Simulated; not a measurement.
The system is 1 ML Cr on Ru(0001), fcc site, 2 substrate layers.

The cell holds 6 atoms: 4 Ru and 2 Cr. Cell: a = 2.706 Å, b = 5.412 Å, c = 18.260 Å, α = 90.0°, β = 90.0°, γ = 120.0°. pseudomorphic film on a typed substrate lattice, hard-sphere layer spacings, unrelaxed, 14 A of vacuum. Vacuum lies along c.

```xyz
6
Lattice="2.7058 0.0000 0.0000 -2.7058 4.6866 0.0000 0.0000 0.0000 18.2603" Properties=species:S:1:pos:R:3
Ru    0.0000    0.0000    7.0000
Ru   -1.3529    2.3433    7.0000
Ru    1.3529    0.7811    9.1409
Ru    0.0000    3.1244    9.1409
Cr    0.0000    1.5622   11.2603
Cr   -1.3529    3.9055   11.2603
```

Method: PBE; plane-wave spin-polarised DFT, collinear, PAW, self-consistent single point; PAW set soft_1. Settings: cutoff 420 eV, 18×9×1 k-mesh, Fermi-Dirac occupations, smearing width 0.1 eV, search for lower states off, initial order antiferro q=(0,1/2,0) +-, supercell matrix ([1, 0, 0], [0, 2, 0], [0, 0, 1]), start orbitals atoms, PAW set soft 1, starting moments 0 0 0 0 2.5 -2.5 μB. Functional: PBE. The program's own search for lower states was off in the run that this rests on.

Question: What does the calculation give for the site moment?

Opposed moments of equal size cancel, so the cell has no net moment. Symmetry leaves 3 kinds of site among the 6 atoms, and equivalent atoms carry values of equal size. Of the site moment by atom, the largest in size is 2.62 μB, on Cr5.

Site moment by atom:

| atom | site moment (μB) |
| --- | --- |
| Ru1 | 0.09 |
| Ru2 | -0.09 |
| Ru3 | -0.03 |
| Ru4 | 0.03 |
| Cr5 | 2.62 |
| Cr6 | -2.62 |

[Logs and program files are shortened in this print: banners, set-up blocks, solver, clock and traceback lines can be left out without a mark of their own.]

The run (SCF, PBE, spin-polarised, CrRu2, 6 atoms, k-mesh 18×9×1, cutoff 420 eV) took 23 s on 4 threads of Arm Neoverse V1, shared host.

[Logs are printed without paths, hosts, clocks, repeated set-up lines and the standing remarks that a program may print on its own settings, such as how far it seeks lower states.]

[Hosts, paths, dates, database ids (printed as entryN), source tags and the programs' standing remarks are cut or masked in the printed files.]

[Where a cell is said to come from a database of computed structures, the database is the Materials Project.]
